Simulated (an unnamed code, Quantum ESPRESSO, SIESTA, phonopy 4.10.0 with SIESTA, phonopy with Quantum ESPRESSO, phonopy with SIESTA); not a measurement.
# Li3HS (Pm-3m): converging finite-displacement phonons, part 2 of 3

Aim: how the phonons of Li3HS (Pm-3m) from displaced cells move with one setting.

Quantum ESPRESSO 7.5; DFT PBE, scalar-relativistic, plane waves, JTH PAW pseudopotentials (first level; the others are named where they enter).

So far, highest optical zone-centre mode (no LO-TO term) (cm⁻¹): step 5 (from forces to phonons, Quantum ESPRESSO PBE (own cell)) 591.

## Step 7: Force constants by phonopy, basis TZP

Level of this step: DFT PBE, numerical atomic orbitals (TZP), PseudoDojo norm-conserving pseudopotentials converted to PSML (phonopy 4.10.0 with SIESTA).

File phonons.py:

```python
import numpy as np
import phonopy

ph = phonopy.load('phonopy_disp.yaml', produce_fc=False, is_nac=False)
f = np.load('forces.npy')
ph.forces = f - f.mean(axis=1, keepdims=True)
ph.produce_force_constants()
ph.symmetrize_force_constants()
ph.run_qpoints([[0, 0, 0]])
print('THz', np.round(ph.qpoints.frequencies[0], 3))
ph.set_irreps([0, 0, 0], degeneracy_tolerance=0.05)
ph.show_irreps()
```

Command:

```
> python phonons.py
```

Log:

```text
THz [-10.997 -10.997 -10.997  -3.252  -3.252  -3.252  -0.     -0.      0.
   9.062   9.062   9.062  17.888  17.888  17.888]

-------------------------------
  Irreducible representations
-------------------------------
q-point: [0. 0. 0.]
Point group: m-3m
Point group at q-point: m-3m

Original rotation matrices:

     1         2         3         4         5         6
 --------  --------  --------  --------  --------  --------
  1  0  0  -1  0  0   0 -1  0   0  1  0  -1  0  0   1  0  0
  0  1  0   0 -1  0   1  0  0  -1  0  0   0 -1  0   0  1  0
  0  0  1   0  0 -1   0  0  1   0  0 -1   0  0  1   0  0 -1

     7         8         9        10        11        12
 --------  --------  --------  --------  --------  --------
[...]
13        14        15        16        17        18
 --------  --------  --------  --------  --------  --------
[...]
37        38        39        40        41        42
[...]
43        44        45        46        47        48
[...]
Transformation matrix:

 1.000  0.000  0.000
[...]
C2        sgd       C3        S6        C4        S4
[...]
C3        S6        C2        sgd       C3        S6
[...]
C4        S4        C3        S6        C4        S4
[...]
C3        S6        C2        sgd       C3        S6
 --------  --------  --------  --------  --------  --------
[...]
C2        sgd       C3        S6        C4        S4
 --------  --------  --------  --------  --------  --------
[...]
0  0 -1   0  0  1   0  0 -1   0  0  1   0  0 -1   0  0  1
  0 -1  0   0  1  0  -1  0  0   1  0  0   0  1  0   0 -1  0

Character table:

  1 ( -10.997): T1u
    ( 3,   0.0) ( 3, 180.0) ( 1,   0.0) ( 1, 180.0) ( 1, 180.0) ( 1,   0.0)
    ( 1,   0.0) ( 1, 180.0) ( 1, 180.0) ( 1,   0.0) ( 1, 180.0) ( 1,   0.0)
    ( 1, 180.0) ( 1,   0.0) ( 1, 180.0) ( 1,   0.0) ( 0,   0.0) ( 0,   0.0)
[...]
4 (  -3.252): T2u
[...]
7 (  -0.000): T1u
[...]
10 (   9.062): T1u
[...]
13 (  17.888): T1u
[...]
( 0,   0.0) ( 0,   0.0) ( 1, 180.0) ( 1,   0.0) ( 0,   0.0) ( 0,   0.0)
    ( 1, 180.0) ( 1,   0.0) ( 0,   0.0) ( 0,   0.0) ( 1,   0.0) ( 1, 180.0)
```

The highest optical mode goes from 591 cm⁻¹ in the first run to 597 cm⁻¹ in the same cell.

## Step 8: The two compared: Quantum ESPRESSO PBE JTH PAW 50 (own cell) and SIESTA PBE TZP

Both runs label their modes, so like is set beside like.

Numbers from this step:

| Item | Value |
| --- | --- |
| root-mean-square difference | 8.11 cm⁻¹ |
| largest difference | 11.67 cm⁻¹ |

Optical modes, paired by symmetry label. Frequencies side by side, by row:

```csv
q (reciprocal lattice),mode,Quantum ESPRESSO PBE JTH PAW 50 (own cell) (cm⁻¹),SIESTA PBE TZP (cm⁻¹)
0 0 0,1,-378.5,-366.8
0 0 0,2,-378.5,-366.8
0 0 0,3,-378.5,-366.8
0 0 0,4,-117.6,-108.5
0 0 0,5,-117.6,-108.5
0 0 0,6,-117.6,-108.5
0 0 0,10,305,302.3
0 0 0,11,305,302.3
0 0 0,12,305,302.3
0 0 0,13,590.6,596.7
0 0 0,14,590.6,596.7
0 0 0,15,590.6,596.7
```

The largest difference on the solved modes is 11.7 cm⁻¹, 2.0 % of the first level's highest frequency, on a mode that goes from 378i to 367i cm⁻¹.

## Step 9: Displaced cells, basis SZ

Strictly confined atomic orbitals (SZ) keep the basis small; forces then carry an error of the basis and a ripple from the real-space grid.

This step: DFT PBE, numerical atomic orbitals (SZ), PseudoDojo norm-conserving pseudopotentials converted to PSML (SIESTA 5.4.2).

File forces.py:

```python
import os
import numpy as np
from ase.io import read, write
from ase.units import Rydberg
from ase.calculators.siesta import Siesta
from ase.calculators.siesta.parameters import Species
from glob import glob

def calculator(label):
    return Siesta(label='siesta', directory=label, command='mpirun -n 4 siesta < PREFIX.fdf > PREFIX.out', xc='PBE', basis_set='SZ',
                  energy_shift=0.005 * Rydberg, mesh_cutoff=800 * Rydberg, spin='non-polarized', pseudo_path=os.path.abspath('pseudo'), symlink_pseudos=True,
                  species=[Species(symbol=e, basis_set='SZ', pseudopotential=e + '.psml') for e in ['H', 'S', 'Li']],
                  fdf_arguments={'kgrid.MonkhorstPack': ['6 0 0 0.0', '0 6 0 0.0', '0 0 6 0.0'], 'SCF.DM.Tolerance': 1e-6, 'MaxSCFIterations': 200, 'SCF.MustConverge': True,
                                 'ElectronicTemperature': '0.01 eV', 'SCF.Mixer.Weight': 0.2, 'SCF.Mixer.History': 8, 'Diag.ParallelOverK': True, 'PAO.Polarization.NonPerturbative': True,
                                 'Grid.CellSampling': ['0.5 0.5 0.0', '0.5 0.0 0.5', '0.0 0.5 0.5']})

forces = []
for name in sorted(glob('POSCAR-*')):
    atoms = read(name, format='vasp')
    atoms.calc = calculator(name.replace('POSCAR', 'disp'))
    forces.append(atoms.get_forces())
    print(name, 'energy', round(atoms.get_potential_energy(), 6), 'eV  largest force', round(float(abs(forces[-1]).max()), 5), 'eV/A', flush=True)
np.save('forces.npy', np.array(forces))
```

File POSCAR:

```
H  S  Li
 1.0000000000000000
     4.5614879999999980    0.0000000000000000    0.0000000000000000
     0.0000000000000000    4.5614879999999980    0.0000000000000000
     0.0000000000000000    0.0000000000000000    4.5614879999999980
 H   S   Li 
   1   1   3
Direct
  0.0000000000000000  0.0000000000000000  0.0000000000000000
  0.5000000000000000  0.5000000000000000  0.5000000000000000
  0.5000000000000000  0.5000000000000000  0.0000000000000000
  0.5000000000000000  0.0000000000000000  0.5000000000000000
  0.0000000000000000  0.5000000000000000  0.5000000000000000
```

File displace.py:

```python
import phonopy
from phonopy.interface.calculator import read_crystal_structure, write_supercells_with_displacements

cell, info = read_crystal_structure('POSCAR', interface_mode='vasp')
ph = phonopy.Phonopy(cell, supercell_matrix=[1, 1, 1], primitive_matrix='P')
ph.generate_displacements(distance=0.02)
write_supercells_with_displacements('vasp', ph.supercell, ph.supercells_with_displacements)
ph.save('phonopy_disp.yaml')
print(len(ph.supercells_with_displacements), 'displaced supercells of', len(ph.supercell), 'atoms')
```

Command:

```
> python displace.py
> python forces.py
```

Log:

```text
POSCAR-001 energy -904.255121 eV  largest force 0.02118 eV/A
POSCAR-002 energy -904.25336 eV  largest force 0.17599 eV/A
POSCAR-003 energy -904.254113 eV  largest force 0.13869 eV/A
```

The largest force components lie between 0.021 and 0.18 eV/Å.

## Step 10: From forces to phonons, basis SZ

phonons.py is that of step 7.

Command:

```
> python phonons.py
```

Log:

```text
THz [-11.035 -11.035 -11.035  -2.808  -2.808  -2.808  -0.     -0.     -0.
  11.465  11.465  11.465  20.004  20.004  20.004]

-------------------------------
  Irreducible representations
-------------------------------
q-point: [0. 0. 0.]
Point group: m-3m
Point group at q-point: m-3m

Original rotation matrices:

     1         2         3         4         5         6
 --------  --------  --------  --------  --------  --------
  1  0  0  -1  0  0   0 -1  0   0  1  0  -1  0  0   1  0  0
  0  1  0   0 -1  0   1  0  0  -1  0  0   0 -1  0   0  1  0
  0  0  1   0  0 -1   0  0  1   0  0 -1   0  0  1   0  0 -1

     7         8         9        10        11        12
 --------  --------  --------  --------  --------  --------
[...]
13        14        15        16        17        18
 --------  --------  --------  --------  --------  --------
[...]
37        38        39        40        41        42
[...]
43        44        45        46        47        48
[...]
Transformation matrix:

 1.000  0.000  0.000
[...]
C2        sgd       C3        S6        C4        S4
[...]
C3        S6        C2        sgd       C3        S6
[...]
C4        S4        C3        S6        C4        S4
[...]
C3        S6        C2        sgd       C3        S6
 --------  --------  --------  --------  --------  --------
[...]
C2        sgd       C3        S6        C4        S4
 --------  --------  --------  --------  --------  --------
[...]
0  0 -1   0  0  1   0  0 -1   0  0  1   0  0 -1   0  0  1
  0 -1  0   0  1  0  -1  0  0   1  0  0   0  1  0   0 -1  0

Character table:

  1 ( -11.035): T1u
    ( 3,   0.0) ( 3, 180.0) ( 1,   0.0) ( 1, 180.0) ( 1, 180.0) ( 1,   0.0)
    ( 1,   0.0) ( 1, 180.0) ( 1, 180.0) ( 1,   0.0) ( 1, 180.0) ( 1,   0.0)
    ( 1, 180.0) ( 1,   0.0) ( 1, 180.0) ( 1,   0.0) ( 0,   0.0) ( 0,   0.0)
[...]
4 (  -2.808): T2u
[...]
7 (  -0.000): T1u
[...]
10 (  11.465): T1u
[...]
13 (  20.004): T1u
[...]
( 0,   0.0) ( 0,   0.0) ( 1, 180.0) ( 1,   0.0) ( 0,   0.0) ( 0,   0.0)
    ( 1, 180.0) ( 1,   0.0) ( 0,   0.0) ( 0,   0.0) ( 1,   0.0) ( 1, 180.0)
```

The highest optical mode goes from 591 cm⁻¹ in the first run to 667 cm⁻¹ in the same cell.

## Step 11: Side by side: Quantum ESPRESSO PBE JTH PAW 50 (own cell) and SIESTA PBE SZ

Worked out from the results:

| Quantity | Value |
| --- | --- |
| root-mean-square difference | 56.02 cm⁻¹ |
| largest difference | 77.47 cm⁻¹ |

Optical modes, paired by symmetry label. Frequencies side by side, by row:

```csv
q (reciprocal lattice),mode,Quantum ESPRESSO PBE JTH PAW 50 (own cell) (cm⁻¹),SIESTA PBE SZ (cm⁻¹)
0 0 0,1,-378.5,-368.1
0 0 0,2,-378.5,-368.1
0 0 0,3,-378.5,-368.1
0 0 0,4,-117.6,-93.68
0 0 0,5,-117.6,-93.68
0 0 0,6,-117.6,-93.68
0 0 0,10,305,382.4
0 0 0,11,305,382.4
0 0 0,12,305,382.4
0 0 0,13,590.6,667.3
0 0 0,14,590.6,667.3
0 0 0,15,590.6,667.3
```

The largest difference on the solved modes is 77.5 cm⁻¹, 13 % of the first level's highest frequency, on a mode that goes from 305 to 382 cm⁻¹.

## Step 12: Displaced cells, basis SZP

Strictly confined atomic orbitals (SZP) keep the basis small; forces then carry an error of the basis and a ripple from the real-space grid.

This step: DFT PBE, numerical atomic orbitals (SZP), PseudoDojo norm-conserving pseudopotentials converted to PSML (SIESTA 5.4.2).

Changes to forces.py since step 9:

```diff
@@ -9,5 +9,5 @@
 def calculator(label):
-    return Siesta(label='siesta', directory=label, command='mpirun -n 4 siesta < PREFIX.fdf > PREFIX.out', xc='PBE', basis_set='SZ',
+    return Siesta(label='siesta', directory=label, command='mpirun -n 4 siesta < PREFIX.fdf > PREFIX.out', xc='PBE', basis_set='SZP',
                   energy_shift=0.005 * Rydberg, mesh_cutoff=800 * Rydberg, spin='non-polarized', pseudo_path=os.path.abspath('pseudo'), symlink_pseudos=True,
-                  species=[Species(symbol=e, basis_set='SZ', pseudopotential=e + '.psml') for e in ['H', 'S', 'Li']],
+                  species=[Species(symbol=e, basis_set='SZP', pseudopotential=e + '.psml') for e in ['H', 'S', 'Li']],
                   fdf_arguments={'kgrid.MonkhorstPack': ['6 0 0 0.0', '0 6 0 0.0', '0 0 6 0.0'], 'SCF.DM.Tolerance': 1e-6, 'MaxSCFIterations': 200, 'SCF.MustConverge': True,
```

POSCAR is that of step 9.

displace.py is that of step 9.

Command:

```
> python displace.py
> python forces.py
```

Log:

```text
POSCAR-001 energy -906.595661 eV  largest force 0.0193 eV/A
POSCAR-002 energy -906.59404 eV  largest force 0.15916 eV/A
POSCAR-003 energy -906.594862 eV  largest force 0.11398 eV/A
```

The largest force components lie between 0.019 and 0.16 eV/Å.

## Step 13: From forces to phonons, basis SZP

phonons.py is that of step 10.

Command:

```
> python phonons.py
```

Log:

```text
THz [-11.619 -11.619 -11.619  -4.472  -4.472  -4.472   0.      0.      0.
   8.829   8.829   8.829  18.301  18.301  18.301]

-------------------------------
  Irreducible representations
-------------------------------
q-point: [0. 0. 0.]
Point group: m-3m
Point group at q-point: m-3m

Original rotation matrices:

     1         2         3         4         5         6
 --------  --------  --------  --------  --------  --------
  1  0  0  -1  0  0   0 -1  0   0  1  0  -1  0  0   1  0  0
  0  1  0   0 -1  0   1  0  0  -1  0  0   0 -1  0   0  1  0
  0  0  1   0  0 -1   0  0  1   0  0 -1   0  0  1   0  0 -1

     7         8         9        10        11        12
 --------  --------  --------  --------  --------  --------
[...]
13        14        15        16        17        18
 --------  --------  --------  --------  --------  --------
[...]
37        38        39        40        41        42
[...]
43        44        45        46        47        48
[...]
Transformation matrix:

 1.000  0.000  0.000
[...]
C2        sgd       C3        S6        C4        S4
[...]
C3        S6        C2        sgd       C3        S6
[...]
C4        S4        C3        S6        C4        S4
[...]
C3        S6        C2        sgd       C3        S6
 --------  --------  --------  --------  --------  --------
[...]
C2        sgd       C3        S6        C4        S4
 --------  --------  --------  --------  --------  --------
[...]
0  0 -1   0  0  1   0  0 -1   0  0  1   0  0 -1   0  0  1
  0 -1  0   0  1  0  -1  0  0   1  0  0   0  1  0   0 -1  0

Character table:

  1 ( -11.619): T1u
    ( 3,   0.0) ( 3, 180.0) ( 1,   0.0) ( 1, 180.0) ( 1, 180.0) ( 1,   0.0)
    ( 1,   0.0) ( 1, 180.0) ( 1, 180.0) ( 1,   0.0) ( 1, 180.0) ( 1,   0.0)
    ( 1, 180.0) ( 1,   0.0) ( 1, 180.0) ( 1,   0.0) ( 0,   0.0) ( 0,   0.0)
[...]
4 (  -4.472): T2u
[...]
7 (   0.000): T1u
[...]
10 (   8.829): T1u
[...]
13 (  18.301): T1u
[...]
( 0,   0.0) ( 0,   0.0) ( 1, 180.0) ( 1,   0.0) ( 0,   0.0) ( 0,   0.0)
    ( 1, 180.0) ( 1,   0.0) ( 0,   0.0) ( 0,   0.0) ( 1,   0.0) ( 1, 180.0)
```

The highest optical mode goes from 591 cm⁻¹ in the first run to 610 cm⁻¹ in the same cell.

## Step 14: Side by side: Quantum ESPRESSO PBE JTH PAW 50 (own cell) and SIESTA PBE SZP

Numbers from this step:

```
root-mean-square difference : 19.87 cm⁻¹
largest difference          : 31.54 cm⁻¹
```

Optical modes, paired by symmetry label. Frequencies side by side, by row:

```csv
q (reciprocal lattice),mode,Quantum ESPRESSO PBE JTH PAW 50 (own cell) (cm⁻¹),SIESTA PBE SZP (cm⁻¹)
0 0 0,1,-378.5,-387.6
0 0 0,2,-378.5,-387.6
0 0 0,3,-378.5,-387.6
0 0 0,4,-117.6,-149.2
0 0 0,5,-117.6,-149.2
0 0 0,6,-117.6,-149.2
0 0 0,10,305,294.5
0 0 0,11,305,294.5
0 0 0,12,305,294.5
0 0 0,13,590.6,610.5
0 0 0,14,590.6,610.5
0 0 0,15,590.6,610.5
```

The largest difference on the solved modes is 31.5 cm⁻¹, 5.3 % of the first level's highest frequency, on a mode that goes from 118i to 149i cm⁻¹.

## Step 15: Forces on displaced atoms, basis DZ

Strictly confined atomic orbitals (DZ) keep the basis small; forces then carry an error of the basis and a ripple from the real-space grid.

This step: DFT PBE, numerical atomic orbitals (DZ), PseudoDojo norm-conserving pseudopotentials converted to PSML (SIESTA 5.4.2).

Changes to forces.py since step 12:

```diff
@@ -9,5 +9,5 @@
 def calculator(label):
-    return Siesta(label='siesta', directory=label, command='mpirun -n 4 siesta < PREFIX.fdf > PREFIX.out', xc='PBE', basis_set='SZP',
+    return Siesta(label='siesta', directory=label, command='mpirun -n 4 siesta < PREFIX.fdf > PREFIX.out', xc='PBE', basis_set='DZ',
                   energy_shift=0.005 * Rydberg, mesh_cutoff=800 * Rydberg, spin='non-polarized', pseudo_path=os.path.abspath('pseudo'), symlink_pseudos=True,
-                  species=[Species(symbol=e, basis_set='SZP', pseudopotential=e + '.psml') for e in ['H', 'S', 'Li']],
+                  species=[Species(symbol=e, basis_set='DZ', pseudopotential=e + '.psml') for e in ['H', 'S', 'Li']],
                   fdf_arguments={'kgrid.MonkhorstPack': ['6 0 0 0.0', '0 6 0 0.0', '0 0 6 0.0'], 'SCF.DM.Tolerance': 1e-6, 'MaxSCFIterations': 200, 'SCF.MustConverge': True,
```

POSCAR is that of step 12.

displace.py is that of step 12.

Command:

```
> python displace.py
> python forces.py
```

Log:

```text
POSCAR-001 energy -905.752113 eV  largest force 0.01716 eV/A
POSCAR-002 energy -905.75017 eV  largest force 0.19404 eV/A
POSCAR-003 energy -905.751001 eV  largest force 0.15307 eV/A
```

The largest force components lie between 0.017 and 0.19 eV/Å.

## Step 16: Force constants by phonopy, basis DZ

phonons.py is that of step 13.

Command:

```
> python phonons.py
```

Log:

```text
THz [-9.909 -9.909 -9.909 -3.409 -3.409 -3.409 -0.    -0.     0.    10.643
 10.643 10.643 21.    21.    21.   ]

-------------------------------
  Irreducible representations
-------------------------------
q-point: [0. 0. 0.]
Point group: m-3m
Point group at q-point: m-3m

Original rotation matrices:

     1         2         3         4         5         6
 --------  --------  --------  --------  --------  --------
  1  0  0  -1  0  0   0 -1  0   0  1  0  -1  0  0   1  0  0
  0  1  0   0 -1  0   1  0  0  -1  0  0   0 -1  0   0  1  0
  0  0  1   0  0 -1   0  0  1   0  0 -1   0  0  1   0  0 -1

     7         8         9        10        11        12
 --------  --------  --------  --------  --------  --------
[...]
13        14        15        16        17        18
 --------  --------  --------  --------  --------  --------
[...]
37        38        39        40        41        42
[...]
43        44        45        46        47        48
[...]
Transformation matrix:

 1.000  0.000  0.000
 0.000  1.000  0.000
[...]
C2        sgd       C3        S6        C4        S4
[...]
C3        S6        C2        sgd       C3        S6
[...]
C4        S4        C3        S6        C4        S4
[...]
C3        S6        C2        sgd       C3        S6
 --------  --------  --------  --------  --------  --------
[...]
C2        sgd       C3        S6        C4        S4
 --------  --------  --------  --------  --------  --------
[...]
0  0 -1   0  0  1   0  0 -1   0  0  1   0  0 -1   0  0  1
  0 -1  0   0  1  0  -1  0  0   1  0  0   0  1  0   0 -1  0

Character table:

  1 (  -9.909): T1u
    ( 3,   0.0) ( 3, 180.0) ( 1,   0.0) ( 1, 180.0) ( 1, 180.0) ( 1,   0.0)
    ( 1,   0.0) ( 1, 180.0) ( 1, 180.0) ( 1,   0.0) ( 1, 180.0) ( 1,   0.0)
    ( 1, 180.0) ( 1,   0.0) ( 1, 180.0) ( 1,   0.0) ( 0,   0.0) ( 0,   0.0)
[...]
4 (  -3.409): T2u
[...]
7 (  -0.000): T1u
[...]
10 (  10.643): T1u
[...]
13 (  21.000): T1u
[...]
( 0,   0.0) ( 0,   0.0) ( 1, 180.0) ( 1,   0.0) ( 0,   0.0) ( 0,   0.0)
    ( 1, 180.0) ( 1,   0.0) ( 0,   0.0) ( 0,   0.0) ( 1,   0.0) ( 1, 180.0)
```

The highest optical mode goes from 591 cm⁻¹ in the first run to 700 cm⁻¹ in the same cell.

## Step 17: The two compared: Quantum ESPRESSO PBE JTH PAW 50 (own cell) and SIESTA PBE DZ

Numbers from this step:

```yaml
root_mean_square_difference: 64.97 cm⁻¹
largest_difference: 109.8 cm⁻¹
```

Optical modes, paired by symmetry label. Frequencies side by side, by row:

```csv
q (reciprocal lattice),mode,Quantum ESPRESSO PBE JTH PAW 50 (own cell) (cm⁻¹),SIESTA PBE DZ (cm⁻¹)
0 0 0,1,-378.5,-330.5
0 0 0,2,-378.5,-330.5
0 0 0,3,-378.5,-330.5
0 0 0,4,-117.6,-113.7
0 0 0,5,-117.6,-113.7
0 0 0,6,-117.6,-113.7
0 0 0,10,305,355
0 0 0,11,305,355
0 0 0,12,305,355
0 0 0,13,590.6,700.5
0 0 0,14,590.6,700.5
0 0 0,15,590.6,700.5
```

The largest difference on the solved modes is 109.8 cm⁻¹, 19 % of the first level's highest frequency, on a mode that goes from 591 to 700 cm⁻¹.

[end of part 2 of 3]

[Host names and launcher messages were left out of these logs when they were recorded.]

[Logs are printed without paths, hosts, clocks, repeated set-up lines and the standing remarks that a program may print on its own settings, such as how far it seeks lower states.]

[Hosts, paths, dates, database ids (printed as entryN), source tags and the programs' standing remarks are cut or masked in the printed files.]
